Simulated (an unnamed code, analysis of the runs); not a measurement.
Records of electronic-structure calculations.

```
! title: linear Ag chain: one bond drawn out
! method: DFT PBEsol, plane waves, PAW; transmission of a junction in a chain (and 4 further levels or steps)
! program: the unnamed code and analysis of the runs above
! settings of one run: stretch of the bond -0.2 Å, cutoff 420 eV, 1×1×4 k-mesh, smearing width 0.05 eV, PAW set soft 2
! cost: 10 runs, 5.5 min in all on 4 threads of Arm Neoverse V2, shared host (the runs of this entry)
! notes: The program’s warnings: xc potential rough in thin density. The lead’s cell of one atom keeps the chain straight and evenly spaced; a zigzag or dimerised form may lie lower.
! conductance, bond stretched by -0.2 Å: 0.996 G₀
! conductance, bond stretched by 0.3 Å: 0.984 G₀
! conductance, bond stretched by 0.7 Å: 0.889 G₀
! conductance, bond stretched by 1.2 Å: 0.635 G₀
! conductance, bond stretched by 1.8 Å: 0.293 G₀
! conductance, bond stretched by 2.5 Å: 0.0813 G₀
! conductance, bond stretched by 3.3 Å: 0.0157 G₀
! conductance, bond stretched by 4.2 Å: 0.00234 G₀
! mean slope of −ln G over the 4 widest gaps: 2.02 per Å, one decade in 1.14 Å
CELL_PARAMETERS angstrom
7.50000 0.00000 0.00000
0.00000 7.50000 0.00000
0.00000 0.00000 30.94971
ATOMIC_POSITIONS crystal
Ag 0.50000 0.50000 0.00000
Ag 0.50000 0.50000 0.08387
Ag 0.50000 0.50000 0.16774
Ag 0.50000 0.50000 0.25162
Ag 0.50000 0.50000 0.33549
Ag 0.50000 0.50000 0.41936
Ag 0.50000 0.50000 0.49677
Ag 0.50000 0.50000 0.58064
Ag 0.50000 0.50000 0.66451
Ag 0.50000 0.50000 0.74838
Ag 0.50000 0.50000 0.83226
Ag 0.50000 0.50000 0.91613
```

[Logs are printed without paths, hosts, clocks, repeated set-up lines and the standing remarks that a program may print on its own settings, such as how far it seeks lower states.]

[Hosts, paths, dates, database ids (printed as entryN), source tags and the programs' standing remarks are cut or masked in the printed files.]
